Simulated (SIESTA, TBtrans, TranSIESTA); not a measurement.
# Green-function transport: Ta chain with one bond drawn out by 0.3 Å, first of a series, part 5 of 5

How does the conductance change along a series of junctions, the first being Ta chain with one bond drawn out by 0.3 Å? The current runs along the third cell vector; the first and last atoms are layers of the leads.

SIESTA 5.4.2, TranSIESTA 5.4.2 and TBtrans 5.4.2; LDA, numerical atomic orbitals (DZP), PseudoDojo norm-conserving files converted to PSML; Green functions with half-infinite leads (the session's first sound run).

So far, transmission at the Fermi level: step 4 (transmission at zero bias, case stretch 0.3 Å) 5.34; step 13 (another cell, case stretch 1.2 Å, bias 0.5 V) 1.29; step 16 (another cell, case stretch 1.8 Å, bias 0.5 V) 0.760; step 17 (another cell, case stretch 2.5 Å) 0.294; step 19 (another cell, case stretch 2.5 Å, bias 0.5 V) 0.293.

## (22) The open system under bias, box 9 × 9 × 32 Å, case stretch 3.2 Å, bias 0.5 V

This step: LDA, numerical atomic orbitals (DZP), PseudoDojo norm-conserving files converted to PSML; open system by non-equilibrium Green functions (TranSIESTA 5.4.2).

At this level the bias starts from its own zero-bias density: 0.5 V.

DEV.fdf

```
SystemLabel DEV
NumberOfAtoms 12
NumberOfSpecies 1
%block ChemicalSpeciesLabel
  1 73 Ta
%endblock ChemicalSpeciesLabel
LatticeConstant 1.0 Ang
%block LatticeVectors
  9.000000 0.000000 0.000000
  0.000000 9.000000 0.000000
  0.000000 0.000000 32.000000
%endblock LatticeVectors
AtomicCoordinatesFormat Ang
%block AtomicCoordinatesAndAtomicSpecies
  4.500000 4.500000 1.200000 1
  4.500000 4.500000 3.600000 1
  4.500000 4.500000 6.000000 1
  4.500000 4.500000 8.400000 1
  4.500000 4.500000 10.800000 1
  4.500000 4.500000 13.200000 1
  4.500000 4.500000 18.800000 1
  4.500000 4.500000 21.200000 1
  4.500000 4.500000 23.600000 1
  4.500000 4.500000 26.000000 1
  4.500000 4.500000 28.400000 1
  4.500000 4.500000 30.800000 1
%endblock AtomicCoordinatesAndAtomicSpecies
XC.Functional LDA
XC.Authors PW92
PAO.BasisSize DZP
PAO.EnergyShift 0.01 Ry
PAO.SplitNorm 0.15
Mesh.Cutoff 300 Ry
ElectronicTemperature 300 K
Spin non-polarized
MaxSCFIterations 120
SCF.MustConverge true
SCF.DM.Tolerance 0.002
SCF.H.Tolerance 0.03 eV
TS.SCF.DM.Tolerance 0.0001
TS.SCF.H.Tolerance 3.675e-04 Ry
SCF.Mixer.Method Pulay
SCF.Mixer.Weight 0.1
SCF.Mixer.History 4
WriteMullikenPop 1
%block kgrid.MonkhorstPack
  1 0 0 0.0
  0 1 0 0.0
  0 0 5 0.0
%endblock kgrid.MonkhorstPack
%block TS.Elecs
  Left
  Right
%endblock TS.Elecs
%block TS.Elec.Left
  HS ELEC.TSHS
  DM-init bulk
  chemical-potential Left
  semi-inf-direction -A3
  electrode-position 1
  bulk true
  Eta 0.0001 eV
  Out-of-core true
  tbt.Out-of-core false
%endblock TS.Elec.Left
%block TS.Elec.Right
  HS ELEC.TSHS
  DM-init bulk
  chemical-potential Right
  semi-inf-direction +A3
  electrode-position end -1
  bulk true
  Eta 0.0001 eV
  Out-of-core true
  tbt.Out-of-core false
%endblock TS.Elec.Right
%block TS.ChemPots
  Left
  Right
%endblock TS.ChemPots
%block TS.ChemPot.Left
  mu V/2
  contour.eq
    begin
      C-Left
      T-Left
    end
%endblock TS.ChemPot.Left
%block TS.Contour.C-Left
  part circle
  from -90.0 eV + V/2 to -10 kT + V/2
  points 40
  method g-legendre
%endblock TS.Contour.C-Left
%block TS.Contour.T-Left
  part tail
  from prev to inf
  points 10
  method g-fermi
%endblock TS.Contour.T-Left
%block TS.ChemPot.Right
  mu -V/2
  contour.eq
    begin
      C-Right
      T-Right
    end
%endblock TS.ChemPot.Right
%block TS.Contour.C-Right
  part circle
  from -90.0 eV - V/2 to -10 kT - V/2
  points 40
  method g-legendre
%endblock TS.Contour.C-Right
%block TS.Contour.T-Right
  part tail
  from prev to inf
  points 10
  method g-fermi
%endblock TS.Contour.T-Right
TS.Elecs.Neglect.Principal true
TS.Contours.Eq.Pole 2.5 eV
%block TS.Contours.nEq
  neq
%endblock TS.Contours.nEq
%block TS.Contour.nEq.neq
  part line
  from -|V|/2 - 5 kT to |V|/2 + 5 kT
  delta 0.02 eV
  method mid-rule
%endblock TS.Contour.nEq.neq
SaveElectrostaticPotential true
DM.UseSaveDM true
SolutionMethod transiesta
TS.Voltage 0.5 eV
TS.SCF.dQ.Converge false
TS.Contours.nEq.Eta 0.005 eV
```

On the command line:

```console
$ OMP_NUM_THREADS=1 mpirun -n 4 siesta DEV.fdf > s5.scf0.5.out
```

The program printed:

```text
[...]
initatomlists: Number of atoms, orbitals, and projectors:     12   228   384
siesta: k-grid: Number of k-points = 3
ts: Voltage                                         =    0.5000 Volts
Attempting to read DM, EDM from TSDE file... Succeeded...
InitMesh: MESH = 96 x 96 x 360 = 3317760
[...]
iscf     Eharris(eV)        E_KS(eV)     FreeEng(eV)     dDmax    Ef(eV) dHmax(eV)
[...]
ts-scf:   41   -25919.164406   -25919.153918   -25919.153918  0.000363 -3.385491  0.009404
ts-q:    50.603    50.560     1.424    50.560     1.422  0.810E-02
[...]
ts-q:    50.603    50.560     1.424    50.560     1.422  0.866E-02
ts-scf:   44   -25919.152083   -25919.150904   -25919.150904  0.000068 -3.385491  0.004015
[...]
SCF Convergence by DM+H criterion
max |DM_out - DM_in|         :     0.0000678146
max |H_out - H_in|      (eV) :     0.0040147645
     Q(TS) - Q(dev)          :     0.0086558057
SCF cycle converged after 44 iterations
Total charge                  [Q]  :    156.00866
Excess charge                [dQ]  :  8.65581E-03
siesta:         Total =  -21190.288601
siesta:         Fermi =      -3.385491
dhscf: Vacuum level (max, mean) =    0.184423   -0.155320 eV
Job completed
```

Elapsed: 26 s, on 4 MPI ranks of Arm Neoverse V1, shared host; peak memory 1.1 GiB.

The open region is not held to a fixed charge; it ends 0.0087 electron over neutrality, which is small.

## (23) Transmission and current under bias, box 9 × 9 × 32 Å, case stretch 3.2 Å, bias 0.5 V

This step: LDA, numerical atomic orbitals (DZP), PseudoDojo norm-conserving files converted to PSML; open system by non-equilibrium Green functions (TBtrans 5.4.2).

TBT.fdf

```
TS.Voltage 0.5 eV
%block TBT.k
  1 0 0 0.0
  0 1 0 0.0
  0 0 1 0.0
%endblock TBT.k
%block TBT.Contour.line
  from -2.0125 eV to 2.0125 eV
  delta 0.025 eV
  method mid-rule
%endblock TBT.Contour.line
TBT.T.Bulk true
TBT.DOS.Gf true
TBT.T.Eig 3
TBT.Elecs.Eta 0.0001 eV
TBT.DOS.A true
TBT.Current.Orb true
%include DEV.fdf
```

On the command line:

```console
$ OMP_NUM_THREADS=1 mpirun -n 4 tbtrans TBT.fdf > s5.tbt0.5.out
```

The program printed:

```text
[set-up: chosen lines alone; mixer, timer, moment and ruler lines and repeats of a warning are left out throughout]
                           *  WELCOME TO TBtrans  *
reinit: Reading from file TBT.fdf
reinit: System Label: DEV
tbt: Number of transport k-points = 1
tbt: Electronic temperature (reference)             =  300.0000 K
tbt: Voltage                                        =    0.5000 Volts
tbt:           >> Electrodes <<
tbt: >> Left
tbt:   Chemical shift                               =    0.250000 eV
tbt:   Electronic temperature                       =  300.000000 K
[...]
tbt:   Chemical shift                               =   -0.250000 eV
tbt:   Electronic temperature                       =  300.000000 K
tbt:   Electrode self-energy imaginary Eta          =  0.1000E-03 eV
ts:              >> TBtrans contour <<
 Left principal cell is perfect!
 Right principal cell is perfect!
Region (4): [A]-device
  [ 5 -- 8 ]
  [ 1 -- 4 ]
  [ 5 -- 6 ]
  [ 9 -- 12 ]
  [ 7 -- 8 ]
Region (4): [TRI] device region
tbt: [memory] sum of electrode and sparse: 947.641 kB
tbt: Estimated file size of DEV.TBT.nc: 2.151 MB
[...]
Currents (ensure entire Fermi function window):
Left -> Right, V [V] / I [A]: 0.500000     V / 0.100482E-05 A
Left -> Right, V [V] / P [W]: 0.500000     V / -.239422E-06 W
```

It took 2.7 s on 4 MPI ranks; peak memory 0.22 GiB.

The current is 2.01 μA for both spins, so I/V is 0.0519 G0. TBtrans prints one spin, half of that. By hand: Landauer's sum over the window from -0.25 to 0.25 eV: T at five even points is 0.0457, 0.0485, 0.0517, 0.0551, 0.0588, Simpson's rule gives a mean of 0.0519, and I ≈ 77.48 µS × 0.0519 × 0.5 V = 2.01 μA, with sharp Fermi edges.

## (24) Trend over the series

This step: conductance over a series of junctions (SIESTA post-processed).

The members are gathered to read the trend.

Conductance against stretch:

| stretch (Å) | conductance (G0 = 2e²/h, a cell) |
| --- | --- |
| 0.30 | 5.34 |
| 0.70 | 3.38 |
| 1.20 | 1.57 |
| 1.80 | 0.786 |
| 2.50 | 0.294 |
| 3.20 | 0.0516 |

The thermopower by stretch:

| stretch (Å) | thermopower (μV/K) |
| --- | --- |
| 0.30 | -0.700 |
| 0.70 | -2.14 |
| 1.20 | -2.13 |
| 1.80 | -2.20 |
| 2.50 | -3.75 |
| 3.20 | -3.91 |

## (25) Summary of results

```json
{
 "conductance, stretch 0.3 Å": "5.34 G₀",
 "conductance, stretch 3.2 Å": "0.0516 G₀"
}
```

In words: The conductance goes from 5.34 to 0.0516 G0 as the stretch goes from 0.3 to 3.2 Å, falling at every step. In the case stretch 0.3 Å the junction passes 89 % of what the lead's channels allow, close to ballistic. Under bias the potential overshoots the leads' levels inside the junction. The geometry stands as built, unrelaxed. No spin polarisation was allowed, although thin structures of Ta can carry moments. The gap nears the reach of the confined orbitals, which cut the vacuum tails short, so tunnelling comes out too weak there. The leads are evenly spaced chains of single atoms, an idealisation: real ones can dimerise or buckle, and some carry moments. Spin-orbit coupling is left out. Of the session's 31 records, 9 are not shown: repeated electrode runs and relaxations, cycles of the same form as earlier ones, some side tests of settings, or summaries that rest on unsound runs.

[Logs are printed without paths, hosts, clocks, repeated set-up lines and the standing remarks that a program may print on its own settings, such as how far it seeks lower states.]

[Hosts, paths, dates, database ids (printed as entryN), source tags and the programs' standing remarks are cut or masked in the printed files.]

[The hand estimate by Mott's formula is printed only where it lies within 25 % of the full integral.]
